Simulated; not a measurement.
Computed results, one entry a study.

Li2TeO (built on the sites of a database entry of LiO): from the cell to its phonons. The structure is hexagonal, space group P-6m2 (No. 187). Conventional cell: a = 3.361 Å, b = 3.361 Å, c = 12.096 Å, α = 90.00°, β = 90.00°, γ = 120.00°. Nearest to Li lie 6 O at 2.09 Å. Nearest to Li lie 6 Te at 2.87 Å. Li has 3 O at 2.20 Å and 3 Li at 2.65 Å and 3 Te at 2.88 Å nearest. Nearest to Te lie 6 Li at 2.87 to 2.88 Å. O has 1 O at 1.56 Å and 6 Li at 2.09 to 2.20 Å nearest. Farther neighbours and most contacts between anions are not listed. The calculation used DFT PBEsol, scalar-relativistic, plane waves, norm-conserving pseudopotentials, with cutoff 1142.88 eV, 12×12×4 k-mesh, Methfessel-Paxton occupations, smearing width 0.15 eV in one of its runs. The space group after relaxation (within 0.01 Å) is P-6m2. The volume per atom is 14.8 Å³, the electronic character is no gap on this mesh and the highest optical mode at the zone centre (no LO-TO term) is 639 cm⁻¹. The lowest optical zone-centre mode is 34.5 cm⁻¹ and the imaginary modes at Γ (the only wavevector solved) are none. It took 4 runs, 9 min in all on 8 threads of Arm Neoverse V2, shared host (the runs of this entry). The structure is stable against zone-centre distortions, since no mode there is imaginary; other wavevectors were not solved, so zone-boundary instabilities are untested. The optical modes at Γ span 34 to 639 cm⁻¹. The structure was built from a prototype and need not be the compound's stable phase. With no gap, or one that is small against the smearing, the frequencies hang on the k mesh and the smearing, most of all near Kohn anomalies. Spin-orbit coupling is left out, which can matter for the heavy elements here. The starting cell was built on a prototype and not taken from a measurement, so the phase need not exist. These are harmonic frequencies at zero temperature: anharmonic shifts, linewidths and thermal expansion are left out.

```xyz
8
Lattice="3.3611 0.0000 0.0000 -1.6806 2.9108 0.0000 0.0000 0.0000 12.0960" Properties=species:S:1:pos:R:3 pbc="T T T"
Li    0.0000    1.9405    3.0240
Li    1.6806    0.9703    9.0720
Li    0.0000    0.0000    1.2158
Li    0.0000    0.0000    4.8322
Te    0.0000    1.9405   11.1897
O     1.6806    0.9703    3.8036
Te    0.0000    1.9405    6.9543
O     1.6806    0.9703    2.2444
```

[Logs are printed without paths, hosts, clocks, repeated set-up lines and the standing remarks that a program may print on its own settings, such as how far it seeks lower states.]

[Hosts, paths, dates, database ids (printed as entryN), source tags and the programs' standing remarks are cut or masked in the printed files.]
